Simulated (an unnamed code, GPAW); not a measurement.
# Geometry or basis: what sets the conductance of a Ti chain with an O atom bridging one bond

Aim: the conductance of a Ti chain with an O atom bridging one bond after relaxation, and whether geometry, basis or functional moves it most.

Calculated with GPAW 26.7.0 and the unnamed code; unnamed-code plane waves; relaxation of the junction with the lead ends held; PAW set soft_1, in the first sound run; inputs show where later runs differ.

## 1. Starting point

The cell holds 17 atoms: 16 Ti and 1 O. Cell: a = 9.000 Å, b = 9.000 Å, c = 37.000 Å, α = 90.0°, β = 90.0°, γ = 90.0°. Regions: left lead, 8 atoms (8 Ti); channel, 1 atom (1 O); right lead, 8 atoms (8 Ti). Vacuum lies along a and b. The structure is stacked along c, and the current runs across the ab planes.

## 2. Relaxation

Transmission follows bond lengths closely, so the atoms between the held lead ends are relaxed first, from a slightly shaken start that lets symmetry break.

input.yaml reads:

```yaml
crystal:
  lattice:
    - [9.0, 0.0, 0.0]
    - [0.0, 9.0, 0.0]
    - [0.0, 0.0, 37.0]
  atoms:
    - { symbol: Ti, position: [0.5, 0.5, 0.0310810811] }
    - { symbol: Ti, position: [0.5, 0.5, 0.0932432432] }
    - { symbol: Ti, position: [0.5, 0.5, 0.1554054054] }
    - { symbol: Ti, position: [0.5, 0.5, 0.2175675676] }
    - { symbol: Ti, position: [0.5, 0.5, 0.2797297297] }
    - { symbol: Ti, position: [0.5, 0.5, 0.3418918919] }
    - { symbol: Ti, position: [0.5036708748, 0.5011281043, 0.4036162393] }
    - { symbol: Ti, position: [0.4957991938, 0.4936845958, 0.4662313283] }
    - { symbol: O, position: [0.6063015077, 0.4970928135, 0.4998200247] }
    - { symbol: Ti, position: [0.4998271799, 0.4924107239, 0.5345339026] }
    - { symbol: Ti, position: [0.493243848, 0.506198747, 0.596424785] }
    - { symbol: Ti, position: [0.5, 0.5, 0.6581081081] }
    - { symbol: Ti, position: [0.5, 0.5, 0.7202702703] }
    - { symbol: Ti, position: [0.5, 0.5, 0.7824324324] }
    - { symbol: Ti, position: [0.5, 0.5, 0.8445945946] }
    - { symbol: Ti, position: [0.5, 0.5, 0.9067567568] }
    - { symbol: Ti, position: [0.5, 0.5, 0.9689189189] }
kpoints:
  mp_grid: { grid: [1, 1, 2] }
hamiltonian:
  xc: pbe
  pseudopotentials: { kind: paw, paw: { folder: soft_1 } }
scf:
  occupations: { method: fermi_dirac, width: 0.1 }
relax:
  f_tol: 0.03
  max_steps: 80
  constraints: [{ sites: [0, 1, 2, 3, 4, 5, 11, 12, 13, 14, 15, 16] }]
```

Run with:

```console
$ dft run input.yaml --threads 4 --pin off --max-ram 8192MiB --backend cpu --events-out ev --progress --plain --runs-dir out
```

Numbers of over 12 decimals in the logs are rounded to 6 here.

Log:

```text
Engine: dft, aarch64-unknown-linux-gnu
Pseudopotentials: kind: paw
Pseudopotential: Ti, paw, valence charge 12, recommended cutoff 420 eV (normal), soft_1/Ti.paw
Pseudopotential: O, paw, valence charge 6, recommended cutoff 420 eV (normal), soft_1/O.paw
Functional definition: PBE
  parameter kappa = 0.804
  parameter beta = 0.066725
  exchange = pbe_x(kappa = kappa, mu = beta*pi^2/3)
  correlation = pbe_c(beta = beta)
Crystal: 17 atoms, lattice volume = 2997.000 Å³
Basis set: ecut = 420 eV, 58559 PW (Γ), exchange–correlation on 128×128×500 points (8 copies of the dense FFT grid, shifted against one another)
Bands: 119, of which v1, the nominal top of the filled ones, is band 99 counted from 1 (98 counted from 0)
Symmetry: 1 space group operations
Space group: P1 (ITA 1), of the structure as read, at distance tolerance 1.4e-4 Å
k-points: 2
Non-local potential: Ti, projectors of the file, l = 0: 3, l = 1: 2, l = 2: 3, l = 3: 1
Non-local potential: O, projectors of the file, l = 0: 2, l = 1: 2, l = 2: 1
PAW form: soft (Blöchl's): semilocal exchange-correlation on the pseudo side does not see the compensation charge
PAW one-centre angular grid: Ti, 590 points (default); XC on 64 Gauss nodes
PAW one-centre angular grid: O, 110 points (default); XC on 64 Gauss nodes
Initial density: superposition of atomic densities (neutral atoms: chi_scale 0, normalization atom)
Initial wavefunctions: pseudopotential atomic-orbital guess
Functional: x = pbe(κ = 0.804, μ = 0.219515), c = pbe(β = 0.066725)
SCF iter   1: F=—  HF=-40532.501310 eV  |F-HF|=—  |Δ(HF+E_count)|=         —  Δρ=4.58e-2  dr2=9.57e1  ethr=3.10e-3  ⟨swp⟩=7.5  Hψ=1914  notcnv=0
automatic band count: the SCF goes on with 139 bands, as 119 were too few: the levels above may hold too much charge
preconditioner: auto → LDOS  [metal: Δε(μ)=0.082 eV  Ē_g=2.040 eV  σ=0.100 eV  W_gap=0.19  n_scr=288 (ndim 8)  ℏωp=5.3 eV  f_vac=0.657  D(μ)=35.15/eV (n_scr^D=148)  β→1.0]
SCF iter   2: F=—  HF=-40513.944679 eV  |F-HF|=—  |Δ(HF+E_count)|=    1.86e1  Δρ=4.57e-2  dr2=5.75e1  ethr=3.10e-3  ⟨swp⟩=24.5  Hψ=2507  notcnv=0  defer=4
SCF iter   3: F=—  HF=-40506.362346 eV  |F-HF|=—  |Δ(HF+E_count)|=    7.58e0  Δρ=8.61e-3  dr2=5.63e0  ethr=3.10e-3  ⟨swp⟩=4.0  Hψ=749  notcnv=0
SCF iter   4: F=—  HF=-40505.715923 eV  |F-HF|=—  |Δ(HF+E_count)|=   6.46e-1  Δρ=7.34e-3  dr2=2.44e0  ethr=2.84e-3  ⟨swp⟩=15.5  Hψ=1367  notcnv=0  defer=1
SCF iter   5: F=—  HF=-40505.328803 eV  |F-HF|=—  |Δ(HF+E_count)|=   3.87e-1  Δρ=2.70e-3  dr2=3.80e-1  ethr=1.23e-3  ⟨swp⟩=8.0  Hψ=706  notcnv=0  defer=4
SCF iter   6: F=—  HF=-40505.321094 eV  |F-HF|=—  |Δ(HF+E_count)|=   7.71e-3  Δρ=1.39e-3  dr2=1.15e-1  ethr=1.92e-4  ⟨swp⟩=3.5  Hψ=422  notcnv=0  defer=3
SCF iter   7: F=—  HF=-40505.323402 eV  |F-HF|=—  |Δ(HF+E_count)|=   2.31e-3  Δρ=8.72e-4  dr2=5.01e-2  ethr=5.79e-5  ⟨swp⟩=3.0  Hψ=320  notcnv=0  defer=1
SCF iter   8: F=—  HF=-40505.322966 eV  |F-HF|=—  |Δ(HF+E_count)|=   4.36e-4  Δρ=4.06e-4  dr2=1.06e-2  ethr=2.53e-5  ⟨swp⟩=2.0  Hψ=354  notcnv=0
SCF iter   9: F=—  HF=-40505.322350 eV  |F-HF|=—  |Δ(HF+E_count)|=   6.16e-4  Δρ=1.34e-4  dr2=1.20e-3  ethr=5.35e-6  ⟨swp⟩=2.5  Hψ=295  notcnv=0
SCF iter  10: F=—  HF=-40505.322426 eV  |F-HF|=—  |Δ(HF+E_count)|=   7.58e-5  Δρ=5.94e-5  dr2=2.48e-4  ethr=6.04e-7  ⟨swp⟩=7.0  Hψ=670  notcnv=0
SCF iter  11: F=—  HF=-40505.322432 eV  |F-HF|=—  |Δ(HF+E_count)|=   6.80e-6  Δρ=2.39e-5  dr2=3.05e-5  ethr=1.25e-7  ⟨swp⟩=3.0  Hψ=396  notcnv=0
SCF iter  12: F=-40505.322434 eV  HF=-40505.322443 eV  |F-HF|=9.25e-6  |Δ(HF+E_count)|=   1.10e-5  Δρ=1.23e-5  dr2=1.17e-5  ethr=1.14e-8  ⟨swp⟩=5.5  Hψ=784  notcnv=0
SCF 1 converged in 12 iterations: F = -40505.322434 eV  dr2 = 1.17e-5
  greatest PAW one-centre occupation: 0.999 electrons in one spin orbital (limit 2), on the Ti atom at site 7 (counted from 0), in its partial waves of l = 0
relax step   1: F+E_penalty+E_count = -40505.32243414 eV  Δ(F+E_penalty+E_count) = +0.000e0 eV  max|allowed force component| = 1.122e1 eV/Å  Δτ_max = 0.0000 Å  (12 SCF iters, dr2 threshold 2.25e-5 eV, accepted)
Bands: 139, of which v1, the nominal top of the filled ones, is band 99 counted from 1 (98 counted from 0)
Initial density: handed on by an earlier stage of this run
Initial wavefunctions: those handed on with the density
iter 1 solved again at ethr=2.04e-3 eV; its pass at ethr=3.10e-3 eV (dr2=4.05e0 eV) is discarded
SCF iter   1: F=—  HF=-40506.907244 eV  |F-HF|=—  |Δ(HF+E_count)|=         —  Δρ=7.46e-3  dr2=4.10e0  ethr=2.04e-3  ⟨swp⟩=1.0  Hψ=1186  notcnv=0
preconditioner: auto → LDOS  [metal: Δε(μ)=0.003 eV  Ē_g=1.975 eV  σ=0.100 eV  W_gap=0.01  n_scr=288 (ndim 8)  ℏωp=5.6 eV  f_vac=0.689  D(μ)=60.42/eV (n_scr^D=346)  β→1.0]
SCF iter   2: F=—  HF=-40506.841737 eV  |F-HF|=—  |Δ(HF+E_count)|=   6.55e-2  Δρ=4.17e-3  dr2=6.22e-1  ethr=2.04e-3  ⟨swp⟩=2.0  Hψ=428  notcnv=0
SCF iter   3: F=—  HF=-40506.755708 eV  |F-HF|=—  |Δ(HF+E_count)|=   8.60e-2  Δρ=1.94e-3  dr2=2.52e-1  ethr=3.14e-4  ⟨swp⟩=2.0  Hψ=566  notcnv=0
SCF iter   4: F=—  HF=-40506.742026 eV  |F-HF|=—  |Δ(HF+E_count)|=   1.37e-2  Δρ=8.31e-4  dr2=4.33e-2  ethr=1.27e-4  ⟨swp⟩=1.0  Hψ=278  notcnv=0
SCF iter   5: F=—  HF=-40506.740577 eV  |F-HF|=—  |Δ(HF+E_count)|=   1.45e-3  Δρ=2.68e-4  dr2=6.65e-3  ethr=2.19e-5  ⟨swp⟩=2.0  Hψ=286  notcnv=0
SCF iter   6: F=—  HF=-40506.740756 eV  |F-HF|=—  |Δ(HF+E_count)|=   1.79e-4  Δρ=1.14e-4  dr2=1.54e-3  ethr=3.36e-6  ⟨swp⟩=1.0  Hψ=278  notcnv=0
SCF iter   7: F=—  HF=-40506.740862 eV  |F-HF|=—  |Δ(HF+E_count)|=   1.06e-4  Δρ=5.32e-5  dr2=1.64e-4  ethr=7.78e-7  ⟨swp⟩=1.0  Hψ=278  notcnv=0
SCF iter   8: F=-40506.740846 eV  HF=-40506.740853 eV  |F-HF|=7.03e-6  |Δ(HF+E_count)|=   8.96e-6  Δρ=1.14e-5  dr2=1.03e-5  ethr=5.05e-8  ⟨swp⟩=3.0  Hψ=873  notcnv=0
SCF 2 converged in 8 iterations: F = -40506.740846 eV  dr2 = 1.03e-5
relax step   2: F+E_penalty+E_count = -40506.74084609 eV  Δ(F+E_penalty+E_count) = -1.418e0 eV  max|allowed force component| = 5.030e0 eV/Å  Δτ_max = 0.1708 Å  (8 SCF iters, dr2 threshold 1.00e-4 eV, accepted)
iter 1 solved again at ethr=1.09e-3 eV; its pass at ethr=3.10e-3 eV (dr2=2.15e0 eV) is discarded
SCF iter   1: F=—  HF=-40507.516421 eV  |F-HF|=—  |Δ(HF+E_count)|=         —  Δρ=6.55e-3  dr2=2.18e0  ethr=1.09e-3  ⟨swp⟩=1.0  Hψ=1265  notcnv=0
preconditioner: auto → LDOS  [metal: Δε(μ)=0.027 eV  Ē_g=1.917 eV  σ=0.100 eV  W_gap=0.07  n_scr=288 (ndim 8)  ℏωp=5.6 eV  f_vac=0.688  D(μ)=59.77/eV (n_scr^D=346)  β→1.0]
SCF iter   2: F=—  HF=-40507.520691 eV  |F-HF|=—  |Δ(HF+E_count)|=   4.27e-3  Δρ=3.93e-3  dr2=5.04e-1  ethr=1.09e-3  ⟨swp⟩=2.5  Hψ=525  notcnv=0
[...]
relax step  12: F+E_penalty+E_count = -40508.17707746 eV  Δ(F+E_penalty+E_count) = -6.435e-2 eV  max|allowed force component| = 7.786e-1 eV/Å  Δτ_max = 0.2000 Å  (8 SCF iters, dr2 threshold 1.00e-4 eV, accepted)
relax step  13: F+E_penalty+E_count = -40508.24696581 eV  Δ(F+E_penalty+E_count) = -6.989e-2 eV  max|allowed force component| = 3.132e-1 eV/Å  Δτ_max = 0.1946 Å  (8 SCF iters, dr2 threshold 1.00e-4 eV, accepted)
relax step  14: F+E_penalty+E_count = -40508.29976479 eV  Δ(F+E_penalty+E_count) = -5.280e-2 eV  max|allowed force component| = 3.273e-1 eV/Å  Δτ_max = 0.1947 Å  (9 SCF iters, dr2 threshold 1.59e-5 eV, accepted)
relax step  15: F+E_penalty+E_count = -40508.36089204 eV  Δ(F+E_penalty+E_count) = -6.113e-2 eV  max|allowed force component| = 2.283e-1 eV/Å  Δτ_max = 0.2000 Å  (9 SCF iters, dr2 threshold 1.73e-5 eV, accepted)
relax step  16: F+E_penalty+E_count = -40508.40717773 eV  Δ(F+E_penalty+E_count) = -4.629e-2 eV  max|allowed force component| = 1.252e-1 eV/Å  Δτ_max = 0.1957 Å  (9 SCF iters, dr2 threshold 2.53e-5 eV, accepted)
relax step  17: F+E_penalty+E_count = -40508.43094330 eV  Δ(F+E_penalty+E_count) = -2.377e-2 eV  max|allowed force component| = 1.288e-1 eV/Å  Δτ_max = 0.1989 Å  (10 SCF iters, dr2 threshold 4.72e-6 eV, accepted)
relax step  18: F+E_penalty+E_count = -40508.44869407 eV  Δ(F+E_penalty+E_count) = -1.775e-2 eV  max|allowed force component| = 8.436e-2 eV/Å  Δτ_max = 0.1943 Å  (10 SCF iters, dr2 threshold 4.99e-6 eV, accepted)
relax step  19: F+E_penalty+E_count = -40508.45753563 eV  Δ(F+E_penalty+E_count) = -8.842e-3 eV  max|allowed force component| = 1.982e-1 eV/Å  Δτ_max = 0.1977 Å  (10 SCF iters, dr2 threshold 3.05e-6 eV, accepted)
relax step  20: F+E_penalty+E_count = -40508.46550256 eV  Δ(F+E_penalty+E_count) = -7.967e-3 eV  max|allowed force component| = 9.983e-2 eV/Å  Δτ_max = 0.1949 Å  (9 SCF iters, dr2 threshold 1.69e-5 eV, accepted)
relax step  21: F+E_penalty+E_count = -40508.47070523 eV  Δ(F+E_penalty+E_count) = -5.203e-3 eV  max|allowed force component| = 1.015e-1 eV/Å  Δτ_max = 0.1961 Å  (9 SCF iters, dr2 threshold 2.53e-6 eV, accepted)
relax step  22: F+E_penalty+E_count = -40508.47274700 eV  Δ(F+E_penalty+E_count) = -2.042e-3 eV  max|allowed force component| = 7.485e-2 eV/Å  Δτ_max = 0.1538 Å  (10 SCF iters, dr2 threshold 2.62e-6 eV, accepted)
relax step  23: F+E_penalty+E_count = -40508.47380928 eV  Δ(F+E_penalty+E_count) = -1.062e-3 eV  max|allowed force component| = 4.343e-2 eV/Å  Δτ_max = 0.0391 Å  (8 SCF iters, dr2 threshold 3.04e-6 eV, accepted)
relax step  24: F+E_penalty+E_count = -40508.47516830 eV  Δ(F+E_penalty+E_count) = -1.359e-3 eV  max|allowed force component| = 5.601e-2 eV/Å  Δτ_max = 0.0534 Å  (10 SCF iters, accepted)
relax step  25: F+E_penalty+E_count = -40508.47542420 eV  Δ(F+E_penalty+E_count) = -2.559e-4 eV  max|allowed force component| = 7.379e-2 eV/Å  Δτ_max = 0.0628 Å  (9 SCF iters, dr2 threshold 1.06e-6 eV, accepted)
relax step  26: F+E_penalty+E_count = -40508.47549631 eV  Δ(F+E_penalty+E_count) = -7.211e-5 eV  max|allowed force component| = 4.082e-2 eV/Å  Δτ_max = 0.0256 Å  (7 SCF iters, dr2 threshold 5.44e-6 eV, accepted)
SCF iter   1: F=—  HF=-40508.475999 eV  |F-HF|=—  |Δ(HF+E_count)|=         —  Δρ=2.76e-4  dr2=4.55e-3  ethr=1.25e-5  ⟨swp⟩=2.0  Hψ=472  notcnv=0
preconditioner: auto → LDOS  [metal: Δε(μ)=0.005 eV  Ē_g=2.015 eV  σ=0.100 eV  W_gap=0.01  n_scr=288 (ndim 8)  ℏωp=5.6 eV  f_vac=0.689  D(μ)=58.51/eV (n_scr^D=346)  β→1.0]
SCF iter   2: F=—  HF=-40508.475824 eV  |F-HF|=—  |Δ(HF+E_count)|=   1.75e-4  Δρ=1.52e-4  dr2=9.96e-4  ethr=2.30e-6  ⟨swp⟩=2.0  Hψ=470  notcnv=0
SCF iter   3: F=—  HF=-40508.475682 eV  |F-HF|=—  |Δ(HF+E_count)|=   1.41e-4  Δρ=5.40e-5  dr2=1.73e-4  ethr=5.03e-7  ⟨swp⟩=2.0  Hψ=439  notcnv=0
SCF iter   4: F=—  HF=-40508.475685 eV  |F-HF|=—  |Δ(HF+E_count)|=   2.31e-6  Δρ=2.14e-5  dr2=2.85e-5  ethr=8.72e-8  ⟨swp⟩=2.0  Hψ=336  notcnv=0
SCF iter   5: F=—  HF=-40508.475597 eV  |F-HF|=—  |Δ(HF+E_count)|=   8.76e-5  Δρ=1.15e-5  dr2=9.93e-6  ethr=1.44e-8  ⟨swp⟩=2.5  Hψ=455  notcnv=0
SCF iter   6: F=—  HF=-40508.475598 eV  |F-HF|=—  |Δ(HF+E_count)|=   5.54e-7  Δρ=5.84e-6  dr2=1.94e-6  ethr=5.01e-9  ⟨swp⟩=2.0  Hψ=286  notcnv=0
SCF iter   7: F=—  HF=-40508.475598 eV  |F-HF|=—  |Δ(HF+E_count)|=   3.41e-8  Δρ=2.34e-6  dr2=2.88e-7  ethr=9.79e-10  ⟨swp⟩=2.0  Hψ=364  notcnv=0
SCF iter   8: F=-40508.475598 eV  HF=-40508.475598 eV  |F-HF|=3.05e-8  |Δ(HF+E_count)|=   8.34e-9  Δρ=9.77e-7  dr2=5.15e-8  ethr=5.05e-11  ⟨swp⟩=4.0  Hψ=751  notcnv=0
SCF 27 converged in 8 iterations: F = -40508.475598 eV  dr2 = 5.15e-8
relax step  27: F+E_penalty+E_count = -40508.47559758 eV  Δ(F+E_penalty+E_count) = -1.013e-4 eV  max|allowed force component| = 4.804e-3 eV/Å  Δτ_max = 0.0105 Å  (8 SCF iters, accepted)
SCF converged after 8 iterations
Free energy (F): -40508.475598 eV
Harris-Foulkes:  -40508.475598 eV  (|F-HF|=3.05e-8)
Internal energy: -40506.637377 eV  (E = F + TS)
E sigma→0 (E₀):  -40507.556487 eV
Entropy (-TS):   -1.838221 eV (-108.131 meV/atom)
Fermi energy:    -1.790135 eV
--- Per-component energies (eV) ---
  E_band       = -5467.020685
  E_kinetic    = 4715.709515
  E_local      = -48483.494821  (includes V_loc(G=0)·N_el)
  E_nonlocal   = 1088.449844
  E_hartree    = 21233.482190
  E_xc         = -1888.979594
  E_vxc        = -2362.231381  (∫ρ·V_xc dr)
  E_paw        = -16879.176143  (= ΣΔE_a)
  E_vpaw       = -2892.419564  (= ΣTr[D̂ρ^β])
  E_aug_tail   = -0.000506  (compensation charges beyond the density's cutoff)
  E_ewald      = -292.627863
  E_smearing   = -1.838221  (= −TS)
  E_closure    = 0.000000  (closes the sum)
  Σ components = -40508.475598   (vs F -40508.475598, Δ=0.00e0)
--- Forces (eV/Å), atoms counted from 1 ---
  atom   1  Ti    -0.00285443    -0.00145460    -0.07899981
  atom   2  Ti     0.00394670     0.00197097     0.12041302
  atom   3  Ti    -0.01557750    -0.01072143    -0.14502352
  atom   4  Ti     0.01428809     0.01006497     0.34215895
  atom   5  Ti     0.21188846     0.15960012    -1.11537399
  atom   6  Ti    -0.20143322    -0.15351100     1.05967760
  atom   7  Ti    -0.00059176     0.00036262     0.00099483
  atom   8  Ti     0.00011271    -0.00064382     0.00181579
  atom   9  O      0.00048879     0.00155124     0.00014572
  atom  10  Ti     0.00232377    -0.00264001    -0.00480439
  atom  11  Ti    -0.00071727     0.00115807     0.00102372
  atom  12  Ti    -0.27503370    -0.18882261    -0.33695874
  atom  13  Ti     0.26842458     0.18502373     0.21939295
  atom  14  Ti     0.00999653     0.00851547    -0.09915599
  atom  15  Ti    -0.02099189    -0.01437788    -0.03898555
  atom  16  Ti     0.00843499     0.00649951     0.09751981
  atom  17  Ti    -0.00280683    -0.00265531    -0.02399872
  max |Σ_I F_I| component: 1.58e-4 eV/Å
--- Relaxed structure (27 steps of the walk, 27 accepted, 0 SCFs on fresh bases) ---
  F+E_penalty+E_count = -40508.47559758 eV   max|allowed force component| = 4.804e-3 eV/Å
  atoms:
    - { symbol: Ti, position: [0.5, 0.5, 0.0310810811] }
    - { symbol: Ti, position: [0.5, 0.5, 0.0932432432] }
    - { symbol: Ti, position: [0.5, 0.5, 0.1554054054] }
    - { symbol: Ti, position: [0.5, 0.5, 0.217568] }
    - { symbol: Ti, position: [0.5, 0.5, 0.2797297297] }
    - { symbol: Ti, position: [0.5, 0.5, 0.3418918919] }
    - { symbol: Ti, position: [0.582157, 0.561780, 0.388254] }
    - { symbol: Ti, position: [0.619030, 0.588506, 0.484582] }
    - { symbol: O, position: [0.603993, 0.577206, 0.531032] }
    - { symbol: Ti, position: [0.622853, 0.588488, 0.584368] }
    - { symbol: Ti, position: [0.667360, 0.615989, 0.634477] }
    - { symbol: Ti, position: [0.5, 0.5, 0.6581081081] }
    - { symbol: Ti, position: [0.5, 0.5, 0.7202702703] }
    - { symbol: Ti, position: [0.5, 0.5, 0.782432] }
    - { symbol: Ti, position: [0.5, 0.5, 0.844595] }
    - { symbol: Ti, position: [0.5, 0.5, 0.9067567568] }
    - { symbol: Ti, position: [0.5, 0.5, 0.968919] }
```

It took 6.1 min on 4 threads of Arm Neoverse V2, shared host; peak memory 4.2 GiB; 24 min of CPU time.

This run has no spin polarisation, although Ti can carry a moment.

The steps of the relaxation (22 of 27):

```
step  energy less that of the first step (eV)  largest force component (eV/Å)
   1                                   0.0000                         11.2219
   2                                  -1.4184                          5.0301
   3                                  -2.0964                          0.5882
   5                                  -2.3958                          0.7057
   6                                  -2.5014                          0.4476
   7                                  -2.5719                          0.2600
   8                                  -2.6429                          0.3061
  10                                  -2.7901                          0.1971
  11                                  -2.7903                          1.0826
  12                                  -2.8546                          0.7786
  13                                  -2.9245                          0.3132
  15                                  -3.0385                          0.2283
  16                                  -3.0847                          0.1252
  17                                  -3.1085                          0.1288
  18                                  -3.1263                          0.0844
  20                                  -3.1431                          0.0998
  21                                  -3.1483                          0.1015
  22                                  -3.1503                          0.0748
  23                                  -3.1514                          0.0434
  25                                  -3.1530                          0.0738
  26                                  -3.1531                          0.0408
  27                                  -3.1532                          0.0048
```

The atoms that moved most (Å):

```
atom      dx     dy      dz  length
Ti11   1.567  0.988   1.408   2.327
Ti10   1.107  0.865   1.844   2.318
 Ti8   1.109  0.853   0.679   1.555
  O9  -0.021  0.721   1.155   1.362
 Ti7   0.706  0.546  -0.568   1.058
```

Numbers from this step:

- free energy: -40508.4756 eV
- smearing term TS: 1.838 eV
- symmetry operations: 1

The relaxation lowered the energy of the cell by 3.15 eV.

[end of part 1 of 4]

[Logs are printed without paths, hosts, clocks, repeated set-up lines and the standing remarks that a program may print on its own settings, such as how far it seeks lower states.]

[Hosts, paths, dates, database ids (printed as entryN), source tags and the programs' standing remarks are cut or masked in the printed files.]
